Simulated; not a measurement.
**Simulated STM of Ir(110) with every second atom of each close-packed row removed**

Aim: Tersoff-Hamann images and vacuum spectra of Ir(110) with every second atom of each close-packed row removed.

Calculated with an electronic-structure code; plane-wave DFT, LDA, built-in PAW, in the first sound run; inputs show where later runs differ.

### Step 1. Set-up

The cell holds 9 atoms: 9 Ir. Its edges and angles: a = 3.840 Å, b = 5.431 Å, c = 22.431 Å, α = 90.0°, β = 90.0°, γ = 90.0°. Vacuum lies along c.

### Step 2. Relaxing the slab

The structure is relaxed first, because levels and dipoles at a surface follow the positions of the outer atoms.

input.yaml reads:

```yaml
crystal:
  lattice:
    - [3.84, 0.0, 0.0]
    - [0.0, 5.4305800795, 0.0]
    - [0.0, 0.0, 22.4305800795]
  atoms:
    - { symbol: Ir, position: [0.0, 0.0, 0.3789469541] }
    - { symbol: Ir, position: [0.0, 0.5, 0.3789469541] }
    - { symbol: Ir, position: [0.5, 0.25, 0.4394734771] }
    - { symbol: Ir, position: [0.5, 0.75, 0.4394734771] }
    - { symbol: Ir, position: [0.0, 0.0, 0.5] }
    - { symbol: Ir, position: [0.0, 0.5, 0.5] }
    - { symbol: Ir, position: [0.5, 0.25, 0.5605265229] }
    - { symbol: Ir, position: [0.5, 0.75, 0.5605265229] }
    - { symbol: Ir, position: [0.0, 0.0, 0.6210530459] }
kpoints:
  mp_grid: { grid: [7, 5, 1] }
hamiltonian:
  xc: lda
scf:
  occupations: { method: fermi_dirac, width: 0.1 }
  convergence: { dr2_threshold: 1.0e-08 }
efield:
  axis: 3
  dipole_correction: true
  ramp_position: 0.97
  ramp_width: 0.06
relax:
  f_tol: 0.015
  max_steps: 90
  constraints: [{ sites: [0, 1, 2, 3] }]
output:
  write_potential: true
  write_density: true
  volumetric_format: npy
```

Started as:

```
> dft run input.yaml --threads 4 --pin off --max-ram 6144MiB --backend cpu --events-out ev --progress --plain --runs-dir out
```

Numbers of over 12 decimals in the logs are rounded to 6 here.

What it wrote:

```text
Engine: dft, x86_64-unknown-linux-gnu
Pseudopotentials: kind: paw
Pseudopotential: Ir, paw, valence charge 17, recommended cutoff 420 eV (normal), Ir.paw
Functional definition: SPW92
  exchange = slater_x
  correlation = pw_c
Crystal: 9 atoms, lattice volume = 467.754 Å³
Basis set: ecut = 420 eV, 9141 PW (Γ)
Bands: 92, of which v1, the nominal top of the filled ones, is band 77 counted from 1 (76 counted from 0)
Symmetry: 4 space group operations
Space group: Pmm2 (ITA 25), of the structure as read, at distance tolerance 7.8e-5 Å
k-points: 12 of 35
Non-local potential: Ir, projectors of the file, l = 0: 3, l = 1: 2, l = 2: 2, l = 3: 1
PAW form: soft (Blöchl's): semilocal exchange-correlation on the pseudo side does not see the compensation charge
PAW frozen core: Ir, regenerated for the run's functional, and the local potential with it (the file was generated under x = pbe(κ = 0.804, μ = 0.219515), c = pbe(β = 0.066725))
PAW one-centre angular grid: Ir, 590 points (default); XC on 64 Gauss nodes
Initial density: superposition of atomic densities (neutral atoms: chi_scale 0, normalization atom), corrected by the library's trained network
Initial wavefunctions: pseudopotential atomic-orbital guess
Functional: x = slater, c = lda
SCF iter   1: F=—  HF=-104959.683479 eV  |F-HF|=—  |Δ(HF+E_count)|=         —  Δρ=6.74e-3  dr2=5.13e-1  ethr=1.77e-3  p=0.028 e·Å  D=1.07e-2 V/Å  ΔV_dip=-0.24 eV  dr2_dipole=1.22e-1  V_vac-E_F(+/−)=4.94/5.18 eV  ⟨swp⟩=8.4  Hψ=4913  notcnv=0  defer=2
efield: sawtooth ramp at fractional position 0.9700 (set: `efield.ramp_position`, or a place that a band, a saddle search or an elastic batch's reference lends), width 0.0600; the density the first Hamiltonian is built on has a dipole p = 0.028 e·Å; the dipole correction subtracts the counter field D = 1.07e-2 V/Å, which shifts the + side's vacuum level by -0.24 eV against the − side's; the planar-averaged density in the ramp window peaks in size at 1.1e-5 e/Å³
preconditioner: auto → LDOS  [metal: Δε(μ)=0.008 eV  Ē_g=5.372 eV  σ=0.100 eV  W_gap=0.02  n_scr=92 (ndim 8)  ℏωp=15.5 eV  f_vac=0.631  D(μ)=15.80/eV (n_scr^D=130)  β→1.0]
SCF iter   2: F=—  HF=-104959.673503 eV  |F-HF|=—  |Δ(HF+E_count)|=   9.98e-3  Δρ=2.98e-3  dr2=2.81e-2  ethr=3.35e-4  p=0.033 e·Å  D=1.27e-2 V/Å  ΔV_dip=-0.28 eV  dr2_dipole=1.38e-5  V_vac-E_F(+/−)=5.00/5.29 eV  ⟨swp⟩=2.3  Hψ=1770  notcnv=0  defer=8
SCF iter   3: F=—  HF=-104959.667719 eV  |F-HF|=—  |Δ(HF+E_count)|=   5.78e-3  Δρ=1.37e-3  dr2=1.05e-2  ethr=1.83e-5  p=0.033 e·Å  D=1.27e-2 V/Å  ΔV_dip=-0.29 eV  dr2_dipole=5.05e-4  V_vac-E_F(+/−)=5.03/5.31 eV  ⟨swp⟩=3.3  Hψ=2602  notcnv=0  defer=8
SCF iter   4: F=—  HF=-104959.665475 eV  |F-HF|=—  |Δ(HF+E_count)|=   2.24e-3  Δρ=4.39e-4  dr2=1.36e-3  ethr=6.86e-6  p=0.034 e·Å  D=1.32e-2 V/Å  ΔV_dip=-0.30 eV  dr2_dipole=8.91e-5  V_vac-E_F(+/−)=5.03/5.33 eV  ⟨swp⟩=2.1  Hψ=1520  notcnv=0  defer=8
SCF iter   5: F=—  HF=-104959.665342 eV  |F-HF|=—  |Δ(HF+E_count)|=   1.33e-4  Δρ=1.15e-4  dr2=1.59e-4  ethr=8.89e-7  p=0.035 e·Å  D=1.34e-2 V/Å  ΔV_dip=-0.30 eV  dr2_dipole=7.79e-7  V_vac-E_F(+/−)=5.04/5.34 eV  ⟨swp⟩=2.3  Hψ=1757  notcnv=0  defer=8
SCF iter   6: F=—  HF=-104959.665305 eV  |F-HF|=—  |Δ(HF+E_count)|=   3.74e-5  Δρ=3.88e-5  dr2=1.26e-5  ethr=1.04e-7  p=0.035 e·Å  D=1.36e-2 V/Å  ΔV_dip=-0.31 eV  dr2_dipole=2.84e-8  V_vac-E_F(+/−)=5.05/5.35 eV  ⟨swp⟩=2.2  Hψ=1752  notcnv=0  defer=8
SCF iter   7: F=—  HF=-104959.664550 eV  |F-HF|=—  |Δ(HF+E_count)|=   7.54e-4  Δρ=1.26e-5  dr2=1.75e-6  ethr=8.21e-9  p=0.035 e·Å  D=1.37e-2 V/Å  ΔV_dip=-0.31 eV  dr2_dipole=5.54e-10  V_vac-E_F(+/−)=5.05/5.36 eV  ⟨swp⟩=2.4  Hψ=1683  notcnv=0  defer=8
SCF iter   8: F=—  HF=-104959.664552 eV  |F-HF|=—  |Δ(HF+E_count)|=   1.18e-6  Δρ=3.88e-6  dr2=1.50e-7  ethr=1.14e-9  p=0.036 e·Å  D=1.37e-2 V/Å  ΔV_dip=-0.31 eV  dr2_dipole=1.59e-8  V_vac-E_F(+/−)=5.05/5.36 eV  ⟨swp⟩=2.0  Hψ=1588  notcnv=0  defer=8
SCF iter   9: F=—  HF=-104959.664552 eV  |F-HF|=—  |Δ(HF+E_count)|=   2.09e-7  Δρ=1.41e-6  dr2=2.29e-8  ethr=9.82e-11  p=0.036 e·Å  D=1.38e-2 V/Å  ΔV_dip=-0.31 eV  dr2_dipole=1.58e-9  V_vac-E_F(+/−)=5.05/5.36 eV  ⟨swp⟩=2.4  Hψ=1810  notcnv=0  defer=8
SCF iter  10: F=-104959.664552 eV  HF=-104959.664552 eV  |F-HF|=2.76e-9  |Δ(HF+E_count)|=   3.04e-8  Δρ=5.59e-7  dr2=1.99e-9  ethr=6.54e-12  p=0.036 e·Å  D=1.38e-2 V/Å  ΔV_dip=-0.31 eV  dr2_dipole=4.05e-11  V_vac-E_F(+/−)=5.05/5.36 eV  ⟨swp⟩=10.1  Hψ=7829  notcnv=0
SCF 1 converged in 10 iterations: F = -104959.664552 eV  dr2 = 1.99e-9
  greatest PAW one-centre occupation: 1.000 electrons in one spin orbital (limit 2), on the Ir atom at site 4 (counted from 0), in its partial waves of l = 0
relax step   1: F+E_penalty+E_count = -104959.66455189 eV  Δ(F+E_penalty+E_count) = +0.000e0 eV  max|allowed force component| = 3.137e0 eV/Å  Δτ_max = 0.0000 Å  (10 SCF iters, accepted)
Initial density: handed on by an earlier stage of this run
Initial wavefunctions: those handed on with the density
iter 1 solved again at ethr=2.76e-3 eV; its pass at ethr=3.10e-3 eV (dr2=4.22e0 eV) is discarded
SCF iter   1: F=—  HF=-104960.183787 eV  |F-HF|=—  |Δ(HF+E_count)|=         —  Δρ=1.25e-2  dr2=3.83e0  ethr=2.76e-3  p=0.036 e·Å  D=1.38e-2 V/Å  ΔV_dip=-0.31 eV  dr2_dipole=9.98e-1  V_vac-E_F(+/−)=5.01/5.32 eV  ⟨swp⟩=1.0  Hψ=3629  notcnv=0  defer=12
efield: sawtooth ramp at fractional position 0.9700 (set: `efield.ramp_position`, or a place that a band, a saddle search or an elastic batch's reference lends), width 0.0600; the density the first Hamiltonian is built on has a dipole p = 0.036 e·Å; the dipole correction subtracts the counter field D = 1.38e-2 V/Å, which shifts the + side's vacuum level by -0.31 eV against the − side's; the planar-averaged density in the ramp window peaks in size at 1.1e-6 e/Å³
preconditioner: auto → LDOS  [metal: Δε(μ)=0.012 eV  Ē_g=5.531 eV  σ=0.100 eV  W_gap=0.03  n_scr=92 (ndim 8)  ℏωp=15.5 eV  f_vac=0.637  D(μ)=15.34/eV (n_scr^D=118)  β→1.0]
SCF iter   2: F=—  HF=-104960.129841 eV  |F-HF|=—  |Δ(HF+E_count)|=   5.39e-2  Δρ=6.03e-3  dr2=2.71e-1  ethr=2.51e-3  p=0.062 e·Å  D=2.41e-2 V/Å  ΔV_dip=-0.54 eV  dr2_dipole=2.69e-2  V_vac-E_F(+/−)=4.85/5.39 eV  ⟨swp⟩=2.8  Hψ=1447  notcnv=0  defer=12
SCF iter   3: F=—  HF=-104960.058617 eV  |F-HF|=—  |Δ(HF+E_count)|=   7.12e-2  Δρ=1.57e-3  dr2=2.46e-2  ethr=1.77e-4  p=0.042 e·Å  D=1.64e-2 V/Å  ΔV_dip=-0.37 eV  dr2_dipole=1.05e-3  V_vac-E_F(+/−)=5.00/5.37 eV  ⟨swp⟩=3.0  Hψ=2273  notcnv=0  defer=12
[...]
SCF iter   8: F=—  HF=-104960.151007 eV  |F-HF|=—  |Δ(HF+E_count)|=   1.53e-6  Δρ=4.53e-6  dr2=2.11e-7  ethr=8.48e-10  p=0.023 e·Å  D=8.86e-3 V/Å  ΔV_dip=-0.20 eV  dr2_dipole=6.33e-10  V_vac-E_F(+/−)=5.10/5.30 eV  ⟨swp⟩=2.2  Hψ=1637  notcnv=0  defer=12
SCF iter   9: F=—  HF=-104960.151007 eV  |F-HF|=—  |Δ(HF+E_count)|=   2.71e-7  Δρ=1.65e-6  dr2=3.73e-8  ethr=1.38e-10  p=0.023 e·Å  D=8.84e-3 V/Å  ΔV_dip=-0.20 eV  dr2_dipole=1.15e-9  V_vac-E_F(+/−)=5.10/5.30 eV  ⟨swp⟩=2.2  Hψ=1654  notcnv=0  defer=12
SCF iter  10: F=-104960.151007 eV  HF=-104960.151007 eV  |F-HF|=9.04e-9  |Δ(HF+E_count)|=   4.12e-8  Δρ=6.21e-7  dr2=3.80e-9  ethr=6.54e-12  p=0.023 e·Å  D=8.84e-3 V/Å  ΔV_dip=-0.20 eV  dr2_dipole=2.63e-10  V_vac-E_F(+/−)=5.10/5.30 eV  ⟨swp⟩=10.1  Hψ=7868  notcnv=0
SCF 3 converged in 10 iterations: F = -104960.151007 eV  dr2 = 3.80e-9
relax step   3: F+E_penalty+E_count = -104960.15100690 eV  Δ(F+E_penalty+E_count) = -9.374e-2 eV  max|allowed force component| = 3.028e-1 eV/Å  Δτ_max = 0.1032 Å  (10 SCF iters, accepted)
[...]
relax step   4: F+E_penalty+E_count = -104960.16475167 eV  Δ(F+E_penalty+E_count) = -1.374e-2 eV  max|allowed force component| = 1.478e-1 eV/Å  Δτ_max = 0.0306 Å  (9 SCF iters, accepted)
[...]
relax step   5: F+E_penalty+E_count = -104960.16635874 eV  Δ(F+E_penalty+E_count) = -1.607e-3 eV  max|allowed force component| = 1.738e-2 eV/Å  Δτ_max = 0.0176 Å  (8 SCF iters, accepted)
SCF iter   1: F=—  HF=-104960.167164 eV  |F-HF|=—  |Δ(HF+E_count)|=         —  Δρ=9.38e-5  dr2=4.95e-5  ethr=3.78e-7  p=0.010 e·Å  D=3.90e-3 V/Å  ΔV_dip=-0.09 eV  dr2_dipole=2.78e-6  V_vac-E_F(+/−)=5.16/5.24 eV  ⟨swp⟩=2.3  Hψ=1901  notcnv=0  defer=12
efield: sawtooth ramp at fractional position 0.9700 (set: `efield.ramp_position`, or a place that a band, a saddle search or an elastic batch's reference lends), width 0.0600; the density the first Hamiltonian is built on has a dipole p = 0.010 e·Å; the dipole correction subtracts the counter field D = 3.90e-3 V/Å, which shifts the + side's vacuum level by -0.09 eV against the − side's; the planar-averaged density in the ramp window peaks in size at 2.9e-7 e/Å³
preconditioner: auto → LDOS  [metal: Δε(μ)=0.015 eV  Ē_g=5.606 eV  σ=0.100 eV  W_gap=0.04  n_scr=92 (ndim 8)  ℏωp=15.5 eV  f_vac=0.640  D(μ)=13.87/eV (n_scr^D=106)  β→1.0]
SCF iter   2: F=—  HF=-104960.167156 eV  |F-HF|=—  |Δ(HF+E_count)|=   8.05e-6  Δρ=6.23e-5  dr2=3.28e-5  ethr=3.24e-8  p=0.010 e·Å  D=4.01e-3 V/Å  ΔV_dip=-0.09 eV  dr2_dipole=2.85e-8  V_vac-E_F(+/−)=5.16/5.25 eV  ⟨swp⟩=3.0  Hψ=2411  notcnv=0  defer=12
SCF iter   3: F=—  HF=-104960.167173 eV  |F-HF|=—  |Δ(HF+E_count)|=   1.74e-5  Δρ=1.52e-5  dr2=2.03e-6  ethr=2.14e-8  p=0.010 e·Å  D=3.99e-3 V/Å  ΔV_dip=-0.09 eV  dr2_dipole=1.98e-9  V_vac-E_F(+/−)=5.16/5.25 eV  ⟨swp⟩=2.0  Hψ=1760  notcnv=0  defer=12
SCF iter   4: F=—  HF=-104960.166390 eV  |F-HF|=—  |Δ(HF+E_count)|=   7.83e-4  Δρ=4.78e-6  dr2=1.86e-7  ethr=1.33e-9  p=0.010 e·Å  D=3.99e-3 V/Å  ΔV_dip=-0.09 eV  dr2_dipole=9.66e-10  V_vac-E_F(+/−)=5.16/5.25 eV  ⟨swp⟩=2.7  Hψ=1779  notcnv=0  defer=12
SCF iter   5: F=—  HF=-104960.166391 eV  |F-HF|=—  |Δ(HF+E_count)|=   1.85e-7  Δρ=1.76e-6  dr2=2.76e-8  ethr=1.21e-10  p=0.010 e·Å  D=4.00e-3 V/Å  ΔV_dip=-0.09 eV  dr2_dipole=8.03e-10  V_vac-E_F(+/−)=5.16/5.25 eV  ⟨swp⟩=2.0  Hψ=1584  notcnv=0  defer=12
SCF iter   6: F=-104960.166391 eV  HF=-104960.166391 eV  |F-HF|=7.14e-9  |Δ(HF+E_count)|=   8.10e-8  Δρ=5.91e-7  dr2=3.55e-9  ethr=6.54e-12  p=0.010 e·Å  D=4.00e-3 V/Å  ΔV_dip=-0.09 eV  dr2_dipole=2.98e-10  V_vac-E_F(+/−)=5.16/5.25 eV  ⟨swp⟩=10.0  Hψ=7803  notcnv=0
SCF 6 converged in 6 iterations: F = -104960.166391 eV  dr2 = 3.55e-9
relax step   6: F+E_penalty+E_count = -104960.16639071 eV  Δ(F+E_penalty+E_count) = -3.197e-5 eV  max|allowed force component| = 3.160e-3 eV/Å  Δτ_max = 0.0014 Å  (6 SCF iters, accepted)
NSCF: frozen V_eff on 12 k-points
the band table was solved once a step of the walk had ended and its energy, with any forces and stress, was formed, with the checks that follow a solve (5473 applications of the Hamiltonian). They found nothing against the state; the energy, forces and stress were not computed again (output.eigenvalues in the input reference)
WARN: The output density's exchange-correlation potential varies sharply where the density is thin. Do not read a vacuum level from v_tot or v_xc, or from such a field of the output density. On a cell that repeats whose density bears no net charge and no dipole along the vacuum's axis use v_es (v_loc + v_h of the components); under efield.dipole_correction with no amplitude use v_es + v_field, which holds any externa [...]
SCF converged after 6 iterations
Free energy (F): -104960.166391 eV
Harris-Foulkes:  -104960.166391 eV  (|F-HF|=7.14e-9)
Internal energy: -104959.713342 eV  (E = F + TS)
E sigma→0 (E₀):  -104959.939866 eV
Entropy (-TS):   -0.453049 eV (-50.339 meV/atom)
Fermi energy:    3.083101 eV
Dipole field:    D = 0.003987 V/Å  (p = 0.010306 e·Å, saw-weighted, corrected)
Work function:   Φ+ = 5.1559 eV   Φ− = 5.2453 eV
Levels:          The Fermi level and band energies are counted from a zero that moves with the ramp; work functions are not
--- Per-component energies (eV) ---
  E_band       = -4138.895439
  E_kinetic    = 5595.555739
  E_local      = -213620.566831  (includes V_loc(G=0)·N_el)
  E_nonlocal   = 725.940360
  E_hartree    = 103993.223602
  E_xc         = -2383.305475
  E_vxc        = -2680.053469  (∫ρ·V_xc dr)
  E_paw        = -80580.876619  (= ΣΔE_a)
  E_vpaw       = -2146.446271  (= ΣTr[D̂ρ^β])
  E_aug_tail   = 0.000421  (compensation charges beyond the density's cutoff)
  E_efield     = 0.000021  (sawtooth field / dipole correction)
  E_vefield    = 0.227520  (∫n·V_field dr)
  E_ewald      = 81306.611020
  E_core_change = 3.704419  (= ΣΔE_core)
  E_smearing   = -0.453049  (= −TS)
  E_closure    = 0.000000  (closes the sum)
  Σ components = -104960.166391   (vs F -104960.166391, Δ=0.00e0)
--- Forces (eV/Å), atoms counted from 1 ---
  atom   1  Ir     0.00000000     0.00000000     1.50722340
  atom   2  Ir     0.00000000     0.00000000     1.46843137
  atom   3  Ir     0.00000000     0.27265182    -1.48751768
  atom   4  Ir     0.00000000    -0.27265182    -1.48751768
  atom   5  Ir     0.00000000     0.00000000    -0.00299136
  atom   6  Ir     0.00000000     0.00000000    -0.00237785
  atom   7  Ir     0.00000000     0.00080414     0.00058189
  atom   8  Ir     0.00000000    -0.00080414     0.00058189
  atom   9  Ir     0.00000000     0.00000000     0.00315968
  max |Σ_I F_I| component: 4.26e-4 eV/Å
--- Band table (eV; the first three rows and the last of 12) ---
  k-point 0: bands = [... 73 lower, 2.8978, 2.9823, 3.2877, 3.4611, 3.7220, 3.7640, 3.8148, 3.8367, ... 11 higher]
  k-point 1: bands = [... 73 lower, 2.8622, 2.8626, 3.2419, 3.2570, 3.4435, 3.7163, 3.7921, 3.8119, ... 11 higher]
  k-point 2: bands = [... 73 lower, 2.6766, 2.7367, 2.7741, 3.0541, 3.1320, 3.1374, 3.4765, 3.5887, ... 11 higher]
  k-point 11: bands = [... 73 lower, 2.0717, 2.3112, 2.5826, 2.7535, 3.0391, 3.1006, 3.2324, 3.3152, ... 11 higher]
--- Relaxed structure (6 steps of the walk, 6 accepted, 0 SCFs on fresh bases) ---
  F+E_penalty+E_count = -104960.16639071 eV   max|allowed force component| = 3.160e-3 eV/Å
  atoms:
    - { symbol: Ir, position: [0.0, 0.0, 0.378947] }
    - { symbol: Ir, position: [0.0, 0.5, 0.378947] }
    - { symbol: Ir, position: [0.5, 0.25, 0.439473] }
    - { symbol: Ir, position: [0.5, 0.75, 0.439473] }
    - { symbol: Ir, position: [0.0, 0.0, 0.495418] }
    - { symbol: Ir, position: [0.0, 0.5, 0.496097] }
    - { symbol: Ir, position: [0.5, 0.255928, 0.557485] }
    - { symbol: Ir, position: [0.5, 0.744072, 0.557485] }
    - { symbol: Ir, position: [0.0, 0.0, 0.607038] }
```

The job ended after 43 s (4 threads of INTEL XEON PLATINUM 8581C at 2.10GHz (Emerald Rapids), shared host; peak memory 1.2 GiB; 2.7 min of CPU time).

Step by step:

```csv
step,energy less that of the first step (eV),largest force component (eV/Å)
1,0.0000,3.1366
2,-0.3927,0.6076
3,-0.4865,0.3028
4,-0.5002,0.1478
5,-0.5018,0.0174
6,-0.5018,0.0032
```

Forces are held to the 4 operations that the run works with; a distortion that breaks them can't arise in this run.

The atoms that moved most (Å):

```
atom     dx      dy      dz  length
 Ir9  0.000   0.000  -0.314   0.314
 Ir5  0.000   0.000  -0.103   0.103
 Ir6  0.000   0.000  -0.088   0.088
 Ir8  0.000  -0.032  -0.068   0.075
 Ir7  0.000   0.032  -0.068   0.075
```

The relaxed structure:

```cif
data_structure
_symmetry_space_group_name_H-M 'P 1'
_symmetry_Int_Tables_number 1
_cell_length_a 3.8400
_cell_length_b 5.4306
_cell_length_c 22.4306
_cell_angle_alpha 90.000
_cell_angle_beta 90.000
_cell_angle_gamma 90.000
_cell_volume 467.75
loop_
_atom_site_label
_atom_site_type_symbol
_atom_site_fract_x
_atom_site_fract_y
_atom_site_fract_z
_atom_site_occupancy
Ir1 Ir 0.00000 0.00000 0.37895 1
Ir2 Ir 0.00000 0.50000 0.37895 1
Ir3 Ir 0.50000 0.25000 0.43947 1
Ir4 Ir 0.50000 0.75000 0.43947 1
Ir5 Ir 0.00000 0.00000 0.49542 1
Ir6 Ir 0.00000 0.50000 0.49610 1
Ir7 Ir 0.50000 0.25593 0.55748 1
Ir8 Ir 0.50000 0.74407 0.55748 1
Ir9 Ir 0.00000 0.00000 0.60704 1
```

This step gave:

* energy at zero smearing: -104959.9399 eV
* work function, upper face: 5.156 eV
* work function, lower face: 5.245 eV
* dipole along the normal: 0.01031 e·Å
* step between the vacuum levels: -0.08943 eV

The relaxation took 6 steps and lowered the energy by 0.50 eV; the largest force on the free atoms ends at 0.0032 eV/Å.

The work function of the upper face is 5.16 eV.

[end of part 1 of 3]

[Logs are printed without paths, hosts, clocks, repeated set-up lines and the standing remarks that a program may print on its own settings, such as how far it seeks lower states.]

[Hosts, paths, dates, database ids (printed as entryN), source tags and the programs' standing remarks are cut or masked in the printed files.]
